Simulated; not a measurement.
# CN on Al(100), ontop start, 2x2 cell: photoemission fingerprints, part 2 of 4

Aim: how the adsorbate changes the work function, the valence spectrum and the core levels in CN on Al(100), ontop start, 2x2 cell.

DFT, PBE, plane-wave PAW, default files, scalar-relativistic.

So far, work function, upper face (eV): step 2 (the clean face) 4.27.

## Step 3: Relaxation

System of this step: Al20CN. The cell holds 22 atoms: 1 N, 1 C and 20 Al. Its edges and angles: a = 5.713 Å, b = 5.713 Å, c = 26.210 Å, α = 90.0°, β = 90.0°, γ = 90.0°. It derives from Al. How the cell was made: adsorbate; added: CN; site: ontop; coverage 0.25 monolayer; cell: 2x2; on one face. Regions: ad, 2 atoms (1 N and 1 C); L1, 4 atoms (4 Al); L2, 4 atoms (4 Al); L3, 4 atoms (4 Al); rest, 8 atoms (8 Al). Vacuum lies along c.

The cut or typed positions aren't at rest, and spectra shift with geometry, so the relaxation comes first. 12 atoms are held to stand for the bulk. A dipole correction cancels the field between unlike faces.

File input.yaml:

```yaml
crystal:
  lattice:
    - [5.713422792, 0.0, 0.0]
    - [0.0, 5.713422792, 0.0]
    - [0.0, 0.0, 26.21]
  atoms:
    - { symbol: "N", position: [0.003146553, 0.0, 0.713849676] }
    - { symbol: C, position: [0.00031123, 0.0, 0.668828691] }
    - { symbol: Al, position: [0.0, 0.0, 0.594429607] }
    - { symbol: Al, position: [0.5, 0.0, 0.594429607] }
    - { symbol: Al, position: [0.0, 0.5, 0.594429607] }
    - { symbol: Al, position: [0.5, 0.5, 0.594429607] }
    - { symbol: Al, position: [0.25, 0.25, 0.517359786] }
    - { symbol: Al, position: [0.75, 0.25, 0.517359786] }
    - { symbol: Al, position: [0.25, 0.75, 0.517359786] }
    - { symbol: Al, position: [0.75, 0.75, 0.517359786] }
    - { symbol: Al, position: [0.0, 0.0, 0.440289966] }
    - { symbol: Al, position: [0.5, 0.0, 0.440289966] }
    - { symbol: Al, position: [0.0, 0.5, 0.440289966] }
    - { symbol: Al, position: [0.5, 0.5, 0.440289966] }
    - { symbol: Al, position: [0.25, 0.25, 0.363220145] }
    - { symbol: Al, position: [0.75, 0.25, 0.363220145] }
    - { symbol: Al, position: [0.25, 0.75, 0.363220145] }
    - { symbol: Al, position: [0.75, 0.75, 0.363220145] }
    - { symbol: Al, position: [0.0, 0.0, 0.286150324] }
    - { symbol: Al, position: [0.5, 0.0, 0.286150324] }
    - { symbol: Al, position: [0.0, 0.5, 0.286150324] }
    - { symbol: Al, position: [0.5, 0.5, 0.286150324] }
kpoints:
  mp_grid: { grid: [6, 6, 1] }
scf:
  occupations: { method: fermi_dirac, width: 0.05 }
  n_extra_bands: 17
hamiltonian:
  xc: pbe
  pseudopotentials: { kind: paw }
output:
  forces: true
  write_potential: true
  volumetric_format: []
efield:
  axis: 3
  dipole_correction: true
relax:
  f_tol: 0.03
  max_steps: 45
  constraints: [{ sites: [10, 11, 12, 13, 14, 15, 16, 17, 18, 19, 20, 21] }]
```

Run with:

```sh
dft run input.yaml --threads 4 --pin off --max-ram 12288MiB --backend cpu --events-out ev --progress --plain --runs-dir out
```

Numbers of over 12 decimals in the logs are rounded to 6 here.

Log:

```text
[...]
Crystal: 22 atoms, lattice volume = 855.578 Å³
Basis set: ecut = 420 eV, 16819 PW (Γ), exchange–correlation on 80×80×360 points (8 copies of the dense FFT grid, shifted against one another)
Bands: 52, of which v1, the nominal top of the filled ones, is band 35 counted from 1 (34 counted from 0)
Symmetry: 2 space group operations
[...]
k-points: 16 of 36 (time reversal used)
[...]
SCF iter   1: F=—  HF=-11379.892056 eV  |F-HF|=—  |Δ(HF+E_count)|=         —  Δρ=1.94e-3  dr2=3.02e-1  ethr=1.77e-3  p=-0.510 e·Å  D=-1.08e-1 V/Å  ΔV_dip=2.83 eV  dr2_dipole=9.10e-2  V_vac-E_F(+/−)=7.04/4.22 eV  ⟨swp⟩=8.3  Hψ=4987  notcnv=0  defer=27
[...]
SCF iter   6: F=-11379.865721 eV  HF=-11379.865727 eV  |F-HF|=6.35e-6  |Δ(HF+E_count)|=   1.36e-5  Δρ=3.15e-5  dr2=1.20e-5  ethr=3.26e-8  p=-0.462 e·Å  D=-9.77e-2 V/Å  ΔV_dip=2.56 eV  dr2_dipole=9.77e-8  V_vac-E_F(+/−)=6.86/4.30 eV  ⟨swp⟩=12.8  Hψ=8020  notcnv=0
SCF 1 converged in 6 iterations: F = -11379.865721 eV  dr2 = 1.20e-5
[...]
relax step   1: F+E_penalty+E_count = -11379.86572057 eV  Δ(F+E_penalty+E_count) = +0.000e0 eV  max|allowed force component| = 8.967e-1 eV/Å  Δτ_max = 0.0000 Å  (6 SCF iters, dr2 threshold 2.25e-5 eV, accepted)
[...]
SCF iter   6: F=-11379.876944 eV  HF=-11379.876944 eV  |F-HF|=1.22e-8  |Δ(HF+E_count)|=   7.45e-7  Δρ=6.54e-6  dr2=4.00e-7  ethr=1.66e-8  p=-0.457 e·Å  D=-9.67e-2 V/Å  ΔV_dip=2.53 eV  dr2_dipole=1.12e-8  V_vac-E_F(+/−)=6.83/4.30 eV  ⟨swp⟩=13.7  Hψ=7700  notcnv=0
SCF 2 converged in 6 iterations: F = -11379.876944 eV  dr2 = 4.00e-7
relax step   2: F+E_penalty+E_count = -11379.87694361 eV  Δ(F+E_penalty+E_count) = -1.122e-2 eV  max|allowed force component| = 7.189e-2 eV/Å  Δτ_max = 0.0637 Å  (6 SCF iters, dr2 threshold 5.03e-5 eV, accepted)
SCF iter   1: F=—  HF=-11379.876663 eV  |F-HF|=—  |Δ(HF+E_count)|=         —  Δρ=9.45e-4  dr2=3.52e-3  ethr=2.21e-5  p=-0.457 e·Å  D=-9.67e-2 V/Å  ΔV_dip=2.53 eV  dr2_dipole=8.61e-8  V_vac-E_F(+/−)=6.83/4.30 eV  ⟨swp⟩=3.1  Hψ=1881  notcnv=0  defer=69
[...]
SCF iter   6: F=-11379.877186 eV  HF=-11379.877186 eV  |F-HF|=3.62e-8  |Δ(HF+E_count)|=   9.64e-8  Δρ=1.26e-6  dr2=2.62e-8  ethr=1.45e-10  p=-0.456 e·Å  D=-9.64e-2 V/Å  ΔV_dip=2.53 eV  dr2_dipole=2.28e-9  V_vac-E_F(+/−)=6.82/4.30 eV  ⟨swp⟩=11.9  Hψ=6533  notcnv=0
SCF 3 converged in 6 iterations: F = -11379.877186 eV  dr2 = 2.62e-8
relax step   3: F+E_penalty+E_count = -11379.87718570 eV  Δ(F+E_penalty+E_count) = -2.421e-4 eV  max|allowed force component| = 1.830e-2 eV/Å  Δτ_max = 0.0125 Å  (6 SCF iters, accepted)
NSCF: frozen V_eff on 16 k-points
[...]
WARN: The output density's exchange-correlation potential varies sharply where the density is thin. Do not read a vacuum level from v_tot or v_xc, or from such a field of the output density. On a cell that repeats whose density bears no net charge and no dipole along the vacuum's axis use v_es (v_loc + v_h of the components); under efield.dipole_correction with no amplitude use v_es + v_field, which holds any externa [...]
SCF converged after 6 iterations
Free energy (F): -11379.877186 eV
[...]
Internal energy: -11379.801092 eV  (E = F + TS)
E sigma→0 (E₀):  -11379.839139 eV
Entropy (-TS):   -0.076094 eV (-3.459 meV/atom)
Fermi energy:    -0.112861 eV
Dipole field:    D = -0.096337 V/Å  (p = -0.455501 e·Å, saw-weighted, corrected)
Work function:   Φ+ = 6.8229 eV   Φ− = 4.2979 eV
[...]
--- Forces (eV/Å), atoms counted from 1 ---
  atom   1  N     -0.00677662     0.00000000     0.01829580
  atom   2  C      0.01127521     0.00000000    -0.01139569
  atom   3  Al    -0.00459996     0.00000000    -0.01393639
  atom   4  Al    -0.00001795     0.00000000     0.00262499
  atom   5  Al     0.00004215     0.00000000     0.00262358
  atom   6  Al    -0.00001427     0.00000000     0.00111798
  atom   7  Al    -0.00254610    -0.00268627     0.00198844
  atom   8  Al     0.00254220    -0.00240118     0.00160631
  atom   9  Al    -0.00254610     0.00268627     0.00198844
  atom  10  Al     0.00254220     0.00240118     0.00160631
  atom  11  Al     0.00007120     0.00000000     0.10524434
  atom  12  Al     0.00008006     0.00000000    -0.02387390
  atom  13  Al    -0.00019040     0.00000000    -0.02387733
  atom  14  Al     0.00009784     0.00000000    -0.12275311
  atom  15  Al    -0.00882023    -0.00880700     0.10941143
  atom  16  Al     0.00877568    -0.00878684     0.10939710
  atom  17  Al    -0.00882023     0.00880700     0.10941143
  atom  18  Al     0.00877568     0.00878684     0.10939710
  atom  19  Al    -0.00005789     0.00000000    -0.07709012
  atom  20  Al     0.00005835     0.00000000    -0.08104083
  atom  21  Al    -0.00001422     0.00000000    -0.08104264
  atom  22  Al     0.00005071     0.00000000    -0.13981034
  max |Σ_I F_I| component: 1.07e-4 eV/Å
--- Band table (eV; the first three rows and the last of 16) ---
  k-point 0: bands = [... 31 lower, -1.3180, -1.2809, -0.6399, -0.4352, -0.4352, -0.1940, -0.0008, 0.4545, ... 13 higher]
  k-point 1: bands = [... 31 lower, -1.1302, -0.7510, -0.4357, -0.3362, -0.2550, 0.3352, 0.3670, 0.6844, ... 13 higher]
  k-point 2: bands = [... 31 lower, -1.0600, -0.6785, -0.3610, -0.1223, 0.0998, 0.7864, 1.1450, 1.1706, ... 13 higher]
  k-point 15: bands = [... 31 lower, 0.0411, 0.2111, 0.2134, 0.2352, 0.2352, 0.7364, 0.8397, 0.8538, ... 13 higher]
--- Relaxed structure (3 steps of the walk, 3 accepted, 0 SCFs on fresh bases) ---
  F+E_penalty+E_count = -11379.87718570 eV   max|allowed force component| = 1.830e-2 eV/Å
  atoms:
    - { symbol: N, position: [0.00265052, 0.0, 0.711968] }
    - { symbol: C, position: [0.000473904, 0.0, 0.667283] }
    - { symbol: Al, position: [-4.44881922613264e-5, 0.0, 0.592839] }
    - { symbol: Al, position: [0.499968, 0.0, 0.593645] }
    - { symbol: Al, position: [2.4111163559945403e-5, 0.500000, 0.593645] }
    - { symbol: Al, position: [0.500044, 0.500000, 0.596901] }
    - { symbol: Al, position: [0.251492, 0.251483, 0.517375] }
    - { symbol: Al, position: [0.748526, 0.251483, 0.517375] }
    - { symbol: Al, position: [0.251492, 0.748517, 0.517375] }
    - { symbol: Al, position: [0.748526, 0.748517, 0.517375] }
    - { symbol: Al, position: [0.0, 0.0, 0.440290] }
    - { symbol: Al, position: [0.500000, 0.0, 0.440290] }
    - { symbol: Al, position: [0.0, 0.500000, 0.440290] }
    - { symbol: Al, position: [0.500000, 0.500000, 0.440290] }
    - { symbol: Al, position: [0.250000, 0.250000, 0.363220] }
    - { symbol: Al, position: [0.75, 0.250000, 0.363220] }
    - { symbol: Al, position: [0.250000, 0.75, 0.363220] }
    - { symbol: Al, position: [0.75, 0.75, 0.363220] }
    - { symbol: Al, position: [0.0, 0.0, 0.286150324] }
    - { symbol: Al, position: [0.500000, 0.0, 0.286150324] }
    - { symbol: Al, position: [0.0, 0.500000, 0.286150324] }
    - { symbol: Al, position: [0.500000, 0.500000, 0.286150324] }
```

Wall time 50 s (4 threads of Arm Neoverse V1, shared host); peak memory 1.6 GiB.

This run has no spin polarisation although its electron count is odd.

The steps of the relaxation:

```csv
step,energy less that of the first step (eV),largest force component (eV/Å)
1,0.0000,0.8967
2,-0.0112,0.0719
3,-0.0115,0.0183
```

Forces are held to the 2 operations that the run works with; a distortion that breaks them can't arise in this run.

The atoms that moved most (Å):

```csv
atom,dx,dy,dz,length
Al6,0.000,0.000,0.065,0.065
N1,-0.003,0.000,-0.049,0.049
Al3,0.000,0.000,-0.042,0.042
C2,0.001,0.000,-0.041,0.041
Al4,0.000,0.000,-0.021,0.021
Al5,0.000,0.000,-0.021,0.021
Al9,0.009,-0.008,0.000,0.012
Al7,0.009,0.008,0.000,0.012
```

This step gave:

* free energy: -11379.8772 eV
* energy at zero smearing: -11379.8391 eV
* smearing term TS: 0.07609 eV
* Fermi energy: -0.1129 eV
* symmetry operations: 2
* work function, upper face: 6.823 eV
* work function, lower face: 4.298 eV

The relaxation ends 0.5 meV an atom lower, with a largest force component of 0.018 eV/Å on the free atoms. Between step 2 and this run (22 atoms) the value for the work function, upper face moves from 4.27 eV to 6.82 eV (+60 %).

## Step 4: Layer-resolved bands, DOS and potential

The main run: bands along the zone's path, each state's share in the top and middle regions, the DOS and the planar potential. The cell holds 4 small cells, so the bands are unfolded.

File input.yaml:

```yaml
crystal:
  lattice:
    - [5.713422792, 0.0, 0.0]
    - [0.0, 5.713422792, 0.0]
    - [0.0, 0.0, 26.21]
  atoms:
    - { symbol: "N", position: [0.0026505231, 0.0, 0.7119682166] }
    - { symbol: C, position: [0.0004739041, 0.0, 0.6672829095] }
    - { symbol: Al, position: [-4.44882e-05, 0.0, 0.5928392703] }
    - { symbol: Al, position: [0.4999681352, 0.0, 0.5936447987] }
    - { symbol: Al, position: [2.41112e-05, 0.5, 0.5936448077] }
    - { symbol: Al, position: [0.5000438577, 0.5, 0.5969013114] }
    - { symbol: Al, position: [0.251491545, 0.2514826128, 0.5173746988] }
    - { symbol: Al, position: [0.7485257861, 0.2514832183, 0.5173749114] }
    - { symbol: Al, position: [0.251491545, 0.7485173872, 0.5173746988] }
    - { symbol: Al, position: [0.7485257861, 0.7485167817, 0.5173749114] }
    - { symbol: Al, position: [0.0, 0.0, 0.440289966] }
    - { symbol: Al, position: [0.5, 0.0, 0.440289966] }
    - { symbol: Al, position: [0.0, 0.5, 0.440289966] }
    - { symbol: Al, position: [0.5, 0.5, 0.440289966] }
    - { symbol: Al, position: [0.25, 0.25, 0.363220145] }
    - { symbol: Al, position: [0.75, 0.25, 0.363220145] }
    - { symbol: Al, position: [0.25, 0.75, 0.363220145] }
    - { symbol: Al, position: [0.75, 0.75, 0.363220145] }
    - { symbol: Al, position: [0.0, 0.0, 0.286150324] }
    - { symbol: Al, position: [0.5, 0.0, 0.286150324] }
    - { symbol: Al, position: [0.0, 0.5, 0.286150324] }
    - { symbol: Al, position: [0.5, 0.5, 0.286150324] }
kpoints:
  mp_grid: { grid: [8, 8, 1] }
scf:
  occupations: { method: fermi_dirac, width: 0.05 }
  n_extra_bands: 25
hamiltonian:
  xc: pbe
  pseudopotentials: { kind: paw }
output:
  forces: true
  write_potential: true
  volumetric_format: []
  efg: { contact_densities: true }
  dos:
    projected:
      site_lists:
        adsorbate: [0, 1]
        layer_1: [2, 3, 4, 5]
        layer_2: [6, 7, 8, 9]
        layer_3: [10, 11, 12, 13]
        other_layers: [14, 15, 16, 17, 18, 19, 20, 21]
    de: 0.05
    e_range: [-30, 12]
    method: { smearing: { sigma: 0.15, scheme: gaussian } }
  eigenstates:
    kpoints:
      - [0.0, 0.0, 0.0]
      - [-0.07142857, -0.07142857, 0.0]
      - [-0.14285714, -0.14285714, 0.0]
      - [-0.21428571, -0.21428571, 0.0]
      - [-0.28571429, -0.28571429, 0.0]
      - [-0.35714286, -0.35714286, 0.0]
      # [... 24 more points ...]
      - [0.0, -0.2, 0.0]
      - [0.0, -0.1, 0.0]
    e_range: [-8.0, 4.0]
    unfold:
      supercell_matrix: [[2, 0, 0], [0, 2, 0], [0, 0, 1]]
      layers:
        axis: 3
        edges: [0.133537, 0.36837, 0.419181, 0.578937, 0.63209, 0.86458]
efield:
  axis: 3
  dipole_correction: true
```

Log:

```text
[...]
Crystal: 22 atoms, lattice volume = 855.578 Å³
Basis set: ecut = 420 eV, 16819 PW (Γ), exchange–correlation on 80×80×360 points (8 copies of the dense FFT grid, shifted against one another)
Bands: 60, of which v1, the nominal top of the filled ones, is band 35 counted from 1 (34 counted from 0)
Symmetry: 2 space group operations
[...]
k-points: 25 of 64 (time reversal used)
[...]
SCF iter   1: F=—  HF=-11379.962973 eV  |F-HF|=—  |Δ(HF+E_count)|=         —  Δρ=1.85e-3  dr2=2.46e-1  ethr=1.77e-3  p=-0.504 e·Å  D=-1.07e-1 V/Å  ΔV_dip=2.79 eV  dr2_dipole=1.16e-1  V_vac-E_F(+/−)=6.95/4.16 eV  ⟨swp⟩=7.3  Hψ=8379  notcnv=0  defer=224
[...]
SCF iter   8: F=-11379.943929 eV  HF=-11379.943929 eV  |F-HF|=1.02e-8  |Δ(HF+E_count)|=   9.74e-8  Δρ=4.72e-7  dr2=3.70e-9  ethr=1.45e-10  p=-0.453 e·Å  D=-9.58e-2 V/Å  ΔV_dip=2.51 eV  dr2_dipole=8.53e-11  V_vac-E_F(+/−)=6.82/4.31 eV  ⟨swp⟩=33.8  Hψ=16476  notcnv=0
SCF 1 converged in 8 iterations: F = -11379.943929 eV  dr2 = 3.70e-9
[...]
efield: sawtooth ramp at fractional position 0.9491 (kept from the solve that this one continues, or follows in the run), width 0.1000; the density the first Hamiltonian is built on has a dipole p = -0.453 e·Å; the dipole correction subtracts the counter field D = -9.58e-2 V/Å, which shifts the + side's vacuum level by +2.51 eV against the − side's; the planar-averaged density in the ramp window peaks in size at 2.3e-6 e/Å³
[...]
SCF converged after 8 iterations
Free energy (F): -11379.943929 eV
[...]
Internal energy: -11379.873607 eV  (E = F + TS)
E sigma→0 (E₀):  -11379.908768 eV
Entropy (-TS):   -0.070322 eV (-3.196 meV/atom)
Fermi energy:    -0.088129 eV
Dipole field:    D = -0.095804 V/Å  (p = -0.452983 e·Å, saw-weighted, corrected)
Work function:   Φ+ = 6.8188 eV   Φ− = 4.3078 eV
[...]
--- Forces (eV/Å), atoms counted from 1 ---
  atom   1  N     -0.00669394     0.00000000     0.01749030
  atom   2  C      0.01125646     0.00000000     0.00925029
  atom   3  Al    -0.00461444     0.00000000     0.03421077
  atom   4  Al     0.00005840     0.00000000     0.01998916
  atom   5  Al     0.00006269     0.00000000     0.01998769
  atom   6  Al    -0.00005962     0.00000000     0.05002133
  atom   7  Al     0.01889782     0.01882418     0.06544993
  atom   8  Al    -0.01890608     0.01898142     0.06513167
  atom   9  Al     0.01889782    -0.01882418     0.06544993
  atom  10  Al    -0.01890608    -0.01898142     0.06513167
  atom  11  Al     0.00008912     0.00000000     0.13919554
  atom  12  Al     0.00003167     0.00000000    -0.02655971
  atom  13  Al    -0.00014815     0.00000000    -0.02656328
  atom  14  Al     0.00006778     0.00000000    -0.12251828
  atom  15  Al     0.02316868     0.02313822     0.02927076
  atom  16  Al    -0.02320244     0.02323444     0.02919134
  atom  17  Al     0.02316868    -0.02313822     0.02927076
  atom  18  Al    -0.02320244    -0.02323444     0.02919134
  atom  19  Al    -0.00003728     0.00000000    -0.14039816
  atom  20  Al     0.00005864     0.00000000    -0.10808392
  atom  21  Al    -0.00002457     0.00000000    -0.10808588
  atom  22  Al     0.00004145     0.00000000    -0.13599590
  max |Σ_I F_I| component: 2.74e-5 eV/Å
--- PAW observables at the nuclei: V_zz in 10²¹ V/m², potentials from the cell's mean, atoms counted from 1 ---
  atom   1  N  V_zz =   -10.307085   η = 0.0000   by run symmetry: allowed
            electrostatic potential = -507.315006 V   contact ρ = 1420.081401 e/Å³
  atom   2  C  V_zz =    -4.150577   η = 0.0000   by run symmetry: allowed
            electrostatic potential = -408.197063 V   contact ρ = 870.640718 e/Å³
  atom   3  Al V_zz =    -3.632367   η = 0.0000   by run symmetry: allowed
            electrostatic potential = -1220.296757 V   contact ρ = 10084.492218 e/Å³
  atom   4  Al V_zz =    +1.404468   η = 0.1420   by run symmetry: allowed
            electrostatic potential = -1220.374085 V   contact ρ = 10090.417081 e/Å³
  atom   5  Al V_zz =    +1.404397   η = 0.1420   by run symmetry: allowed
            electrostatic potential = -1220.374094 V   contact ρ = 10090.417043 e/Å³
  atom   6  Al V_zz =    +1.272225   η = 0.0000   by run symmetry: allowed
            electrostatic potential = -1220.186689 V   contact ρ = 10089.849137 e/Å³
  atom   7  Al V_zz =    +0.254365   η = 0.2659   by run symmetry: allowed
            electrostatic potential = -1220.251001 V   contact ρ = 10086.837852 e/Å³
  atom   8  Al V_zz =    +0.254203   η = 0.2639   by run symmetry: allowed
            electrostatic potential = -1220.251140 V   contact ρ = 10086.837994 e/Å³
  atom   9  Al V_zz =    +0.254365   η = 0.2659   by run symmetry: allowed
            electrostatic potential = -1220.251001 V   contact ρ = 10086.837852 e/Å³
  atom  10  Al V_zz =    +0.254203   η = 0.2639   by run symmetry: allowed
            electrostatic potential = -1220.251140 V   contact ρ = 10086.837994 e/Å³
  atom  11  Al V_zz =    +0.048982   η = 0.0002   by run symmetry: allowed
            electrostatic potential = -1220.316684 V   contact ρ = 10086.808481 e/Å³
  atom  12  Al V_zz =    +0.500404   η = 0.0472   by run symmetry: allowed
            electrostatic potential = -1220.344074 V   contact ρ = 10087.437264 e/Å³
  atom  13  Al V_zz =    +0.500392   η = 0.0472   by run symmetry: allowed
            electrostatic potential = -1220.344073 V   contact ρ = 10087.437263 e/Å³
  atom  14  Al V_zz =    -0.088517   η = 0.0000   by run symmetry: allowed
            electrostatic potential = -1220.427734 V   contact ρ = 10087.088396 e/Å³
  atom  15  Al V_zz =    -0.167665   η = 0.0462   by run symmetry: allowed
            electrostatic potential = -1220.287349 V   contact ρ = 10086.783385 e/Å³
  atom  16  Al V_zz =    -0.167786   η = 0.0481   by run symmetry: allowed
            electrostatic potential = -1220.287390 V   contact ρ = 10086.783543 e/Å³
  atom  17  Al V_zz =    -0.167665   η = 0.0462   by run symmetry: allowed
            electrostatic potential = -1220.287349 V   contact ρ = 10086.783385 e/Å³
  atom  18  Al V_zz =    -0.167786   η = 0.0481   by run symmetry: allowed
            electrostatic potential = -1220.287390 V   contact ρ = 10086.783543 e/Å³
  atom  19  Al V_zz =    +0.947238   η = 0.0000   by run symmetry: allowed
            electrostatic potential = -1220.335269 V   contact ρ = 10089.605237 e/Å³
  atom  20  Al V_zz =    +1.422006   η = 0.0801   by run symmetry: allowed
            electrostatic potential = -1220.247530 V   contact ρ = 10089.838010 e/Å³
  atom  21  Al V_zz =    +1.422002   η = 0.0801   by run symmetry: allowed
            electrostatic potential = -1220.247530 V   contact ρ = 10089.838003 e/Å³
  atom  22  Al V_zz =    +0.519559   η = 0.0000   by run symmetry: allowed
            electrostatic potential = -1220.351093 V   contact ρ = 10089.635742 e/Å³
--- Band table (eV; the first three rows and the last of 25) ---
  k-point 0: bands = [... 31 lower, -1.3493, -1.3351, -0.6673, -0.4708, -0.4708, -0.2211, -0.0185, 0.4331, ... 21 higher]
  k-point 1: bands = [... 31 lower, -0.9513, -0.9090, -0.7377, -0.6587, -0.4560, -0.0055, 0.3345, 0.3646, ... 21 higher]
  k-point 2: bands = [... 31 lower, -1.4454, -0.9968, 0.0330, 0.1589, 0.2869, 0.4225, 0.4833, 0.4954, ... 21 higher]
  k-point 24: bands = [... 31 lower, 0.0221, 0.1809, 0.1893, 0.2087, 0.2087, 0.6942, 0.7962, 0.8071, ... 21 higher]
```

Run time: 2.1 min. Hardware: 4 threads; peak memory 2.7 GiB.

Numbers from this step:

* free energy: -11379.9439 eV
* energy at zero smearing: -11379.9088 eV
* smearing term TS: 0.07032 eV
* Fermi energy: -0.08813 eV
* share of occupied states in no projected shell: 0.0146 of the occupied states in the window
* DOS at the Fermi level: 8.762 states/eV/cell
* work function, upper face: 6.819 eV
* work function, lower face: 4.308 eV

(Continued in part 3 of 4.)

[Logs are printed without paths, hosts, clocks, repeated set-up lines and the standing remarks that a program may print on its own settings, such as how far it seeks lower states.]

[Hosts, paths, dates, database ids (printed as entryN), source tags and the programs' standing remarks are cut or masked in the printed files.]

[Maps of the electrostatic potential energy from the program leave out the sawtooth potential of an applied field or a dipole correction, so their vacuum need not be flat; work functions include it.]
